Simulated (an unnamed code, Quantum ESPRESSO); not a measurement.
# 1T-PbF2, 1 layer: response to a perpendicular field, part 3 of 6

How does 1T-PbF2, 1 layer respond to a gate-like field without added charge?

Quantum ESPRESSO 7.5; plane-wave DFT, vdW-DF-cx, GBRV ultrasoft pseudopotentials made under PBE; geometry and cross-check by the unnamed code with PAW datasets.

So far. Step 3 (Ground state: no field): The run needed 12 iterations to bring the estimated error under 1e-09 Ry; the largest force on any atom, held or free, is 0.10 eV/Å. Step 4 (Electrostatic potential): The vacuum is flat to 0.1 meV/Å, so its level is well defined. Inside the slab the curve depends on the local part of the pseudopotentials; only the vacuum level has a meaning of its own.

## (5) Bands along a path: no field

The density is frozen and the levels are solved along a path.

File f0.bands.in:

```
&control
  prefix = 'f0.bands'
  outdir = './out'
  pseudo_dir = './pseudo'
  calculation = 'bands'
  tefield = .true.
  dipfield = .true.
/
&system
  ibrav = 0
  nat = 3
  ntyp = 2
  ecutwfc = 40
  ecutrho = 200
  input_dft = 'vdw-df-cx'
  occupations = 'smearing'
  smearing = 'fd'
  degauss = 0.004
  edir = 3
  emaxpos = 0.97
  eopreg = 0.04
  eamp = 0.0
  nbnd = 20
/
&electrons
  conv_thr = 1e-07
  mixing_beta = 0.4
  electron_maxstep = 120
  mixing_mode = 'local-TF'
/
ATOMIC_SPECIES
  F   18.9984  f_pbe_v1.4.uspp.F.UPF
  Pb  207.2000  pb_pbe_v1.uspp.F.UPF
CELL_PARAMETERS angstrom
  3.98434060467257 0.00000000000000 -0.00000000000000
  -1.99217030233629 3.45054018097630 -0.00000000000000
  -0.00000000000000 -0.00000000000000 19.35734462590000
ATOMIC_POSITIONS crystal
  F   0.666666666667 0.333333333333 0.448537859231
  Pb  -0.000000000000 -0.000000000000 0.499999372046
  F   0.333333333333 0.666666666667 0.551462768723
K_POINTS crystal_b
4
  0.0000000000 0.0000000000 0.0000000000 14
  0.5000000000 0.0000000000 0.0000000000 14
  0.3333333333 0.3333333333 0.0000000000 14
  0.0000000000 0.0000000000 0.0000000000 1
```

Launch:

```bash
cp -r out/f0.save out/f0.bands.save
cp out/f0.xml out/f0.bands.xml
OMP_NUM_THREADS=1 mpirun -n 4 pw.x -nk 4 -in f0.bands.in > f0.bands.out
```

Log:

```text
[banner, memory and clock lines left out]
Program PWSCF v.7.5 starts

          URL

     Presently no symmetry can be used with electric field

     IMPORTANT: XC functional enforced from input :
     Exchange-correlation= VDW-DF-CX
                           (   1   4  27   0   1   0   0)
     Any further DFT definition will be discarded
     Please, verify this is what you really want

     Atomic positions and unit cell read from directory:
     ./out/f0.bands.save/

     G-vector sticks info

     bravais-lattice index     =            0
     lattice parameter (alat)  =       7.5293  a.u.
     unit-cell volume          =    1795.9156 (a.u.)^3
     number of atoms/cell      =            3
     number of atomic types    =            2
     number of electrons       =        28.00
     number of Kohn-Sham states=           20
     kinetic-energy cutoff     =      40.0000  Ry
     charge density cutoff     =     200.0000  Ry
     Exchange-correlation= VDW-DF-CX
                           (   1   4  27   0   1   0   0)

     celldm(1)=   7.529313  celldm(2)=   0.000000  celldm(3)=   0.000000
     celldm(4)=   0.000000  celldm(5)=   0.000000  celldm(6)=   0.000000

     crystal axes: (cart. coord. in units of alat)
               a(1) = (   1.000000   0.000000  -0.000000 )
               a(2) = (  -0.500000   0.866025  -0.000000 )
               a(3) = (  -0.000000  -0.000000   4.858356 )

     reciprocal axes: (cart. coord. in units 2 pi/alat)
               b(1) = (  1.000000  0.577350  0.000000 )
               b(2) = (  0.000000  1.154701  0.000000 )
               b(3) = (  0.000000  0.000000  0.205831 )

     PseudoPot. # 1 for F  read from file:
     ./pseudo/f_pbe_v1.4.uspp.F.UPF
     Pseudo is Ultrasoft, Zval =  7.0
     Generated by new atomic code, or converted to UPF format
     Using radial grid of  799 points,  4 beta functions with:
                l(1) =   0
                l(2) =   0
                l(3) =   1
                l(4) =   1
     Q(r) pseudized with  8 coefficients,  rinner =    0.950   0.950   0.950

     PseudoPot. # 2 for Pb read from file:
     ./pseudo/pb_pbe_v1.uspp.F.UPF
     Pseudo is Ultrasoft + core correction, Zval = 14.0
     Generated by new atomic code, or converted to UPF format
     Using radial grid of  899 points,  6 beta functions with:
                l(1) =   0
                l(2) =   0
                l(3) =   1
                l(4) =   1
                l(5) =   2
                l(6) =   2
     Q(r) pseudized with  6 coefficients,  rinner =    1.000   1.000   1.000
                                                       1.000   1.000

     atomic species   valence    mass     pseudopotential
     F                 7.00    18.99840     F ( 1.00)
     Pb               14.00   207.20000     Pb( 1.00)

     No symmetry found

   Cartesian axes

     site n.     atom                  positions (alat units)
         1        F      tau(   1) = (   0.5000000   0.2886751   2.1791565  )
         2        Pb     tau(   2) = (   0.0000000  -0.0000000   2.4291749  )
         3        F      tau(   3) = (  -0.0000000   0.5773503   2.6792024  )

     number of k points=    43  Fermi-Dirac smearing, width (Ry)=  0.0040
                       cart. coord. in units 2pi/alat
        k(    1) = (   0.0000000   0.0000000   0.0000000), wk =   0.0465116
        k(    2) = (   0.0357143   0.0206197   0.0000000), wk =   0.0465116
        k(    3) = (   0.0714286   0.0412393   0.0000000), wk =   0.0465116
        k(    4) = (   0.1071429   0.0618590   0.0000000), wk =   0.0465116
        k(    5) = (   0.1428571   0.0824786   0.0000000), wk =   0.0465116
        k(    6) = (   0.1785714   0.1030983   0.0000000), wk =   0.0465116
        k(    7) = (   0.2142857   0.1237179   0.0000000), wk =   0.0465116
        k(    8) = (   0.2500000   0.1443376   0.0000000), wk =   0.0465116
        k(    9) = (   0.2857143   0.1649572   0.0000000), wk =   0.0465116
        k(   10) = (   0.3214286   0.1855769   0.0000000), wk =   0.0465116
        k(   11) = (   0.3571429   0.2061965   0.0000000), wk =   0.0465116
        k(   12) = (   0.3928571   0.2268162   0.0000000), wk =   0.0465116
        k(   13) = (   0.4285714   0.2474358   0.0000000), wk =   0.0465116
        k(   14) = (   0.4642857   0.2680555   0.0000000), wk =   0.0465116
        k(   15) = (   0.5000000   0.2886751   0.0000000), wk =   0.0465116
        k(   16) = (   0.4880952   0.3092948   0.0000000), wk =   0.0465116
        k(   17) = (   0.4761905   0.3299144   0.0000000), wk =   0.0465116
        k(   18) = (   0.4642857   0.3505341   0.0000000), wk =   0.0465116
        k(   19) = (   0.4523810   0.3711537   0.0000000), wk =   0.0465116
        k(   20) = (   0.4404762   0.3917734   0.0000000), wk =   0.0465116
        k(   21) = (   0.4285714   0.4123930   0.0000000), wk =   0.0465116
        k(   22) = (   0.4166667   0.4330127   0.0000000), wk =   0.0465116
        k(   23) = (   0.4047619   0.4536324   0.0000000), wk =   0.0465116
        k(   24) = (   0.3928571   0.4742520   0.0000000), wk =   0.0465116
        k(   25) = (   0.3809524   0.4948717   0.0000000), wk =   0.0465116
        k(   26) = (   0.3690476   0.5154913   0.0000000), wk =   0.0465116
        k(   27) = (   0.3571429   0.5361110   0.0000000), wk =   0.0465116
        k(   28) = (   0.3452381   0.5567306   0.0000000), wk =   0.0465116
        k(   29) = (   0.3333333   0.5773503   0.0000000), wk =   0.0465116
        k(   30) = (   0.3095238   0.5361110   0.0000000), wk =   0.0465116
        k(   31) = (   0.2857143   0.4948717   0.0000000), wk =   0.0465116
        k(   32) = (   0.2619048   0.4536324   0.0000000), wk =   0.0465116
        k(   33) = (   0.2380952   0.4123930   0.0000000), wk =   0.0465116
        k(   34) = (   0.2142857   0.3711537   0.0000000), wk =   0.0465116
        k(   35) = (   0.1904762   0.3299144   0.0000000), wk =   0.0465116
        k(   36) = (   0.1666667   0.2886751   0.0000000), wk =   0.0465116
        k(   37) = (   0.1428571   0.2474358   0.0000000), wk =   0.0465116
        k(   38) = (   0.1190476   0.2061965   0.0000000), wk =   0.0465116
        k(   39) = (   0.0952381   0.1649572   0.0000000), wk =   0.0465116
        k(   40) = (   0.0714286   0.1237179   0.0000000), wk =   0.0465116
        k(   41) = (   0.0476190   0.0824786   0.0000000), wk =   0.0465116
        k(   42) = (   0.0238095   0.0412393   0.0000000), wk =   0.0465116
        k(   43) = (   0.0000000   0.0000000   0.0000000), wk =   0.0465116

     Dense  grid:    85629 G-vectors     FFT dimensions: (  36,  36, 180)

     Smooth grid:    61323 G-vectors     FFT dimensions: (  32,  32, 150)

[...]
-7.8500  -7.6802  -6.6283  -6.5047  -6.3715  -4.8986  -0.1697   0.9407
     3.2588   3.4815   3.7392   4.1832

          k = 0.4643 0.2681 0.0000 (  7662 PWs)   bands (ev):

   -25.2977 -25.2726 -19.5525 -19.5237 -19.4985 -19.3825 -19.2699 -11.0591
    -7.8769  -7.7007  -6.6221  -6.5001  -6.3748  -4.8577  -0.1745   0.9838
     3.2742   3.7681   4.0280   4.4902

          k = 0.5000 0.2887 0.0000 (  7666 PWs)   bands (ev):

   -25.2883 -25.2814 -19.5527 -19.5239 -19.4984 -19.3812 -19.2670 -11.0666
    -7.8859  -7.7076  -6.6199  -6.4985  -6.3760  -4.8439  -0.1771   1.0003
     3.2794   3.8920   4.2961   4.4430

          k = 0.4881 0.3093 0.0000 (  7680 PWs)   bands (ev):

   -25.2882 -25.2815 -19.5525 -19.5236 -19.4985 -19.3810 -19.2674 -11.0673
    -7.8844  -7.7092  -6.6314  -6.4914  -6.3749  -4.8421  -0.1676   1.0011
     3.2594   3.8988   4.3014   4.4478

          k = 0.4762 0.3299 0.0000 (  7676 PWs)   bands (ev):

   -25.2878 -25.2817 -19.5519 -19.5226 -19.4987 -19.3801 -19.2684 -11.0693
    -7.8797  -7.7138  -6.6603  -6.4751  -6.3716  -4.8369  -0.1393   1.0036
     3.2019   3.9186   4.3173   4.4623

          k = 0.4643 0.3505 0.0000 (  7660 PWs)   bands (ev):

   -25.2872 -25.2820 -19.5509 -19.5211 -19.4990 -19.3787 -19.2702 -11.0726
    -7.8721  -7.7210  -6.6995  -6.4564  -6.3663  -4.8283  -0.0929   1.0076
     3.1125   3.9498   4.3431   4.4864

          k = 0.4524 0.3712 0.0000 (  7648 PWs)   bands (ev):

   -25.2863 -25.2824 -19.5495 -19.5191 -19.4995 -19.3766 -19.2726 -11.0770
    -7.8618  -7.7303  -6.7450  -6.4382  -6.3597  -4.8168  -0.0297   1.0134
     2.9976   3.9912   4.3783   4.5200

          k = 0.4405 0.3918 0.0000 (  7656 PWs)   bands (ev):

   -25.2853 -25.2829 -19.5479 -19.5168 -19.5000 -19.3739 -19.2756 -11.0824
    -7.8493  -7.7409  -6.7947  -6.4214  -6.3523  -4.8028   0.0488   1.0210
     2.8637   4.0424   4.4225   4.5628

          k = 0.4286 0.4124 0.0000 (  7642 PWs)   bands (ev):

   -25.2842 -25.2834 -19.5460 -19.5145 -19.5007 -19.3703 -19.2793 -11.0886
    -7.8351  -7.7520  -6.8469  -6.4061  -6.3448  -4.7869   0.1403   1.0308
     2.7162   4.1034   4.4753   4.6144

          k = 0.4167 0.4330 0.0000 (  7642 PWs)   bands (ev):

   -25.2839 -25.2831 -19.5439 -19.5121 -19.5014 -19.3660 -19.2834 -11.0952
    -7.8198  -7.7628  -6.9000  -6.3923  -6.3376  -4.7699   0.2421   1.0435
     2.5600   4.1743   4.5365   4.6744

          k = 0.4048 0.4536 0.0000 (  7656 PWs)   bands (ev):

   -25.2843 -25.2821 -19.5419 -19.5100 -19.5021 -19.3610 -19.2880 -11.1022
    -7.8045  -7.7725  -6.9520  -6.3799  -6.3314  -4.7524   0.3503   1.0605
     2.3989   4.2552   4.6055   4.7415

          k = 0.3929 0.4743 0.0000 (  7644 PWs)   bands (ev):

   -25.2846 -25.2812 -19.5399 -19.5082 -19.5028 -19.3552 -19.2930 -11.1090
    -7.7901  -7.7804  -7.0009  -6.3687  -6.3265  -4.7352   0.4598   1.0846
     2.2364   4.3464   4.6818   4.8140

          k = 0.3810 0.4949 0.0000 (  7636 PWs)   bands (ev):

   -25.2847 -25.2805 -19.5380 -19.5067 -19.5035 -19.3489 -19.2984 -11.1153
    -7.7858  -7.7781  -7.0445  -6.3586  -6.3233  -4.7193   0.5630   1.1207
     2.0752   4.4479   4.7639   4.8881

          k = 0.3690 0.5155 0.0000 (  7626 PWs)   bands (ev):

   -25.2845 -25.2802 -19.5365 -19.5057 -19.5040 -19.3422 -19.3040 -11.1209
    -7.7884  -7.7698  -7.0807  -6.3496  -6.3218  -4.7056   0.6500   1.1759
     1.9178   4.5598   4.8494   4.9561

          k = 0.3571 0.5361 0.0000 (  7644 PWs)   bands (ev):

   -25.2841 -25.2802 -19.5353 -19.5050 -19.5044 -19.3353 -19.3099 -11.1254
    -7.7878  -7.7663  -7.1076  -6.3417  -6.3223  -4.6949   0.7120   1.2564
     1.7660   4.6821   4.9321   5.0027

          k = 0.3452 0.5567 0.0000 (  7658 PWs)   bands (ev):

   -25.2832 -25.2808 -19.5346 -19.5047 -19.5046 -19.3285 -19.3159 -11.1283
    -7.7836  -7.7684  -7.1238  -6.3349  -6.3248  -4.6880   0.7463   1.3619
     1.6216   4.8140   4.9955   5.0045

          k = 0.3333 0.5774 0.0000 (  7680 PWs)   bands (ev):

   -25.2820 -25.2819 -19.5344 -19.5046 -19.5046 -19.3221 -19.3221 -11.1293
    -7.7758  -7.7758  -7.1291  -6.3292  -6.3291  -4.6856   0.7565   1.4860
     1.4860   4.9445   4.9447   5.0053

          k = 0.3095 0.5361 0.0000 (  7650 PWs)   bands (ev):

   -25.2864 -25.2780 -19.5352 -19.5051 -19.5043 -19.3346 -19.3112 -11.1245
    -7.8011  -7.7490  -7.1107  -6.3431  -6.3208  -4.6964   0.7236   1.2459
     1.7609   4.6721   4.6835   5.2778

          k = 0.2857 0.4949 0.0000 (  7636 PWs)   bands (ev):

   -25.2938 -25.2719 -19.5371 -19.5058 -19.5041 -19.3474 -19.3046 -11.1085
    -7.8277  -7.7081  -7.0650  -6.3634  -6.3168  -4.7313   0.6370   1.0537
     2.0386   4.2246   4.3451   4.9228

          k = 0.2619 0.4536 0.0000 (  7644 PWs)   bands (ev):

   -25.3046 -25.2635 -19.5395 -19.5063 -19.5044 -19.3604 -19.3037 -11.0795
    -7.8418  -7.6549  -7.0057  -6.3887  -6.3170  -4.7919   0.5065   0.9154
     2.2955   3.7836   3.9876   4.4780

          k = 0.2381 0.4124 0.0000 (  7650 PWs)   bands (ev):

   -25.3187 -25.2529 -19.5417 -19.5064 -19.5054 -19.3737 -19.3093 -11.0365
    -7.8346  -7.5919  -6.9433  -6.4178  -6.3208  -4.8783   0.3401   0.8354
     2.5176   3.3730   3.6310   4.0634

          k = 0.2143 0.3712 0.0000 (  7654 PWs)   bands (ev):

   -25.3356 -25.2402 -19.5435 -19.5070 -19.5057 -19.3874 -19.3215 -10.9793
    -7.8018  -7.5223  -6.8851  -6.4497  -6.3274  -4.9886   0.1473   0.8161
     2.6955   2.9995   3.2876   3.6873

          k = 0.1905 0.3299 0.0000 (  7655 PWs)   bands (ev):

   -25.3549 -25.2258 -19.5450 -19.5088 -19.5045 -19.4013 -19.3396 -10.9090
    -7.7427  -7.4491  -6.8362  -6.4835  -6.3356  -5.1195  -0.0616   0.8572
     2.6670   2.8236   2.9670   3.3525

          k = 0.1667 0.2887 0.0000 (  7685 PWs)   bands (ev):

   -25.3755 -25.2103 -19.5461 -19.5104 -19.5027 -19.4153 -19.3625 -10.8275
    -7.6594  -7.3751  -6.7995  -6.5186  -6.3447  -5.2661  -0.2761   0.9540
     2.3796   2.6727   2.9042   3.0608

          k = 0.1429 0.2474 0.0000 (  7705 PWs)   bands (ev):

   -25.3966 -25.1944 -19.5471 -19.5117 -19.5006 -19.4289 -19.3882 -10.7380
    -7.5556  -7.3025  -6.7761  -6.5549  -6.3547  -5.4216  -0.4871   1.0927
     2.1450   2.4133   2.8148   2.9377

          k = 0.1190 0.2062 0.0000 (  7709 PWs)   bands (ev):

   -25.4169 -25.1789 -19.5482 -19.5124 -19.4987 -19.4417 -19.4146 -10.6451
    -7.4372  -7.2324  -6.7649  -6.5928  -6.3668  -5.5780  -0.6858   1.2405
     1.9819   2.1898   2.6208   2.9353

          k = 0.0952 0.1650 0.0000 (  7711 PWs)   bands (ev):

   -25.4354 -25.1647 -19.5494 -19.5125 -19.4977 -19.4529 -19.4389 -10.5546
    -7.3117  -7.1654  -6.7633  -6.6332  -6.3828  -5.7257  -0.8641   1.3298
     1.9265   2.0044   2.4962   2.9093

          k = 0.0714 0.1237 0.0000 (  7695 PWs)   bands (ev):

   -25.4511 -25.1526 -19.5507 -19.5124 -19.4990 -19.4621 -19.4580 -10.4731
    -7.1883  -7.1012  -6.7681  -6.6774  -6.4040  -5.8543  -1.0140   1.3218
     1.8587   1.9538   2.4832   2.8728

          k = 0.0476 0.0825 0.0000 (  7683 PWs)   bands (ev):

   -25.4629 -25.1433 -19.5518 -19.5123 -19.5039 -19.4691 -19.4689 -10.4080
    -7.0780  -7.0405  -6.7771  -6.7253  -6.4289  -5.9537  -1.1279   1.2738
     1.7539   1.9587   2.5966   2.8377

          k = 0.0238 0.0412 0.0000 (  7691 PWs)   bands (ev):

   -25.4703 -25.1375 -19.5526 -19.5122 -19.5097 -19.4733 -19.4729 -10.3657
    -6.9958  -6.9880  -6.7880  -6.7712  -6.4514  -6.0163  -1.1994   1.2341
     1.6907   1.9407   2.7403   2.8130

          k = 0.0000 0.0000 0.0000 (  7663 PWs)   bands (ev):

   -25.4728 -25.1355 -19.5529 -19.5122 -19.5122 -19.4742 -19.4742 -10.3511
    -6.9632  -6.9632  -6.7941  -6.7941  -6.4609  -6.0376  -1.2237   1.2196
     1.6696   1.9316   2.8041   2.8041

     XML data file, pseudopotentials, collected wavefunctions

Note: The following floating-point exceptions are signalling: IEEE_UNDERFLOW_FLAG
Note: The following floating-point exceptions are signalling: IEEE_UNDERFLOW_FLAG
Note: The following floating-point exceptions are signalling: IEEE_UNDERFLOW_FLAG
Note: The following floating-point exceptions are signalling: IEEE_UNDERFLOW_FLAG
[key lines of the parts left out:]
Dipole field         -0.0000 Ry au,
```

Band numbers count within the set of bands kept for display. Electronic bands along the path, in eV, zero at the highest filled level of the SCF mesh; v1 is the highest filled band, c1 the lowest empty one:

```csv
point,v4,v3,v2,v1,c1,c2,c3,c4
Γ,-2.11,-2.11,-1.78,-1.35,3.46,5.91,6.36,6.62
halfway,-2.01,-1.89,-1.67,-0.73,4.17,5.75,6.83,7.11
M,-1.93,-1.81,-1.69,-0.16,4.51,5.69,7.96,8.58
halfway,-2.21,-1.71,-1.65,-0.08,4.93,5.73,7.25,8.86
K,-2.44,-1.64,-1.64,0.00,5.44,6.17,6.17,9.63
halfway,-2.11,-1.83,-1.66,-0.58,4.41,5.64,7.07,7.36
Γ,-2.11,-2.11,-1.78,-1.35,3.46,5.91,6.36,6.62
```

Along this path the valence top lies at K and the conduction bottom at Γ.

## (6) SCF with pw.x: field 0.1 V/Å

eamp is the field in Hartree atomic units (1 a.u. = 51.42 V/Å). With dipfield on, it is the field in the vacuum beside an isolated sheet. The run starts from the density of the one before.

File f1.in:

```
&control
  prefix = 'f1'
  outdir = './out'
  pseudo_dir = './pseudo'
  calculation = 'scf'
  tprnfor = .true.
  tefield = .true.
  dipfield = .true.
/
&system
  ibrav = 0
  nat = 3
  ntyp = 2
  ecutwfc = 40
  ecutrho = 200
  input_dft = 'vdw-df-cx'
  occupations = 'smearing'
  smearing = 'fd'
  degauss = 0.004
  edir = 3
  emaxpos = 0.97
  eopreg = 0.04
  eamp = 0.00194469
/
&electrons
  conv_thr = 1e-09
  mixing_beta = 0.4
  electron_maxstep = 120
  mixing_mode = 'plain'
  startingpot = 'file'
/
ATOMIC_SPECIES
  F   18.9984  f_pbe_v1.4.uspp.F.UPF
  Pb  207.2000  pb_pbe_v1.uspp.F.UPF
CELL_PARAMETERS angstrom
  3.98434060467257 0.00000000000000 -0.00000000000000
  -1.99217030233629 3.45054018097630 -0.00000000000000
  -0.00000000000000 -0.00000000000000 19.35734462590000
ATOMIC_POSITIONS crystal
  F   0.666666666667 0.333333333333 0.448537859231
  Pb  -0.000000000000 -0.000000000000 0.499999372046
  F   0.333333333333 0.666666666667 0.551462768723
K_POINTS automatic
  12 12 1 0 0 0
```

Launch:

```bash
cp -r out/f0.save out/f1.save
OMP_NUM_THREADS=1 mpirun -n 4 pw.x -nk 4 -in f1.in > f1.out
```

Log:

```text
[banner, memory and clock lines left out]
Program PWSCF v.7.5 starts
[...]
number of electrons       =        28.00
     number of Kohn-Sham states=           18
     kinetic-energy cutoff     =      40.0000  Ry
     charge density cutoff     =     200.0000  Ry
[...]
number of k points=    74  Fermi-Dirac smearing, width (Ry)=  0.0040
[...]
Dense  grid:    85629 G-vectors     FFT dimensions: (  36,  36, 180)
[...]
The initial density is read from file :
[...]
negative rho (up, down):  1.841E-02 0.000E+00
[...]
Starting wfcs are   17 randomized atomic wfcs +    1 random wfcs
[...]
negative rho (up, down):  1.829E-02 0.000E+00
[...]
estimated scf accuracy    <       0.00075447 Ry
[...]
negative rho (up, down):  1.828E-02 0.000E+00
[...]
estimated scf accuracy    <       0.00046461 Ry
[...]
negative rho (up, down):  1.829E-02 0.000E+00
[...]
estimated scf accuracy    <       0.00000263 Ry
[...]
negative rho (up, down):  1.834E-02 0.000E+00
[...]
estimated scf accuracy    <       0.00000071 Ry
[...]
negative rho (up, down):  1.839E-02 0.000E+00
[...]
estimated scf accuracy    <       0.00000021 Ry
[...]
negative rho (up, down):  1.841E-02 0.000E+00
[...]
estimated scf accuracy    <       0.00000001 Ry
[...]
negative rho (up, down):  1.841E-02 0.000E+00
[...]
estimated scf accuracy    <          2.3E-09 Ry
[...]
negative rho (up, down):  1.842E-02 0.000E+00
[...]
Computed dipole along edir(3) :
        Dipole                0.0365 Ry au,          0.0927 Debye
        Dipole field          0.0003 Ry au,
        E field amplitude [Ha a.u.]:  1.9447E-03
        Potential amp.        0.1187 Ry
        Total length         35.1169 bohr
[...]
the Fermi energy is    -2.5038 ev
!    total energy              =    -261.05016772 Ry
     estimated scf accuracy    <          5.3E-10 Ry
     smearing contrib. (-TS)   =      -0.00000000 Ry
     internal energy E=F+TS    =    -261.05016772 Ry
[...]
one-electron contribution =    -966.00670897 Ry
     hartree contribution      =     492.42841567 Ry
     xc contribution           =     -81.50625261 Ry
     ewald contribution        =     294.03451068 Ry
     electric field correction =      -0.00013248 Ry
     convergence has been achieved in   8 iterations
     negative rho (up, down):  1.842E-02 0.000E+00
[...]
Total force =     0.006676     Total SCF correction =     0.000014
[...]
```

Read from the output:

- free energy: -3551.7685 eV
- Fermi energy: -2.504 eV
- dipole along the normal: 0.01930 e·Å
- valence top, on the run's zero: -4.669 eV
- conduction bottom, on the run's zero: -1.209 eV
- gap by band count: 3.460 eV

The dipole goes from -0.0000 to 0.0193 e Å, 0.1930 e Å per V/Å.

## (7) Electrostatic potential

File f1.pot.in:

```
&inputpp
  prefix = 'f1'
  outdir = './out'
  filplot = 'f1.pot.dat'
  plot_num = 11
/
```

Launch:

```bash
OMP_NUM_THREADS=1 mpirun -n 4 pp.x -in f1.pot.in > f1.pot.out
```

Numbers from this step:

* slope of the potential above: 0.1000 eV/Å
* upper vacuum line continued to the top atoms, over the valence top: 7.089 eV
* slope of the potential below: 0.09999 eV/Å
* lower vacuum line continued to the bottom atoms, over the valence top: 7.144 eV

The slope in the vacuum is 0.100 eV/Å for an applied 0.10 V/Å, as it should be.

(Part 3 of 6 ends here.)

[Logs are printed without paths, hosts, clocks, repeated set-up lines and the standing remarks that a program may print on its own settings, such as how far it seeks lower states.]

[Hosts, paths, dates, database ids (printed as entryN), source tags and the programs' standing remarks are cut or masked in the printed files.]

[Maps of the electrostatic potential energy from the unnamed code leave out the sawtooth potential of an applied field or a dipole correction, so their vacuum need not be flat; planar profiles and work functions include it.]
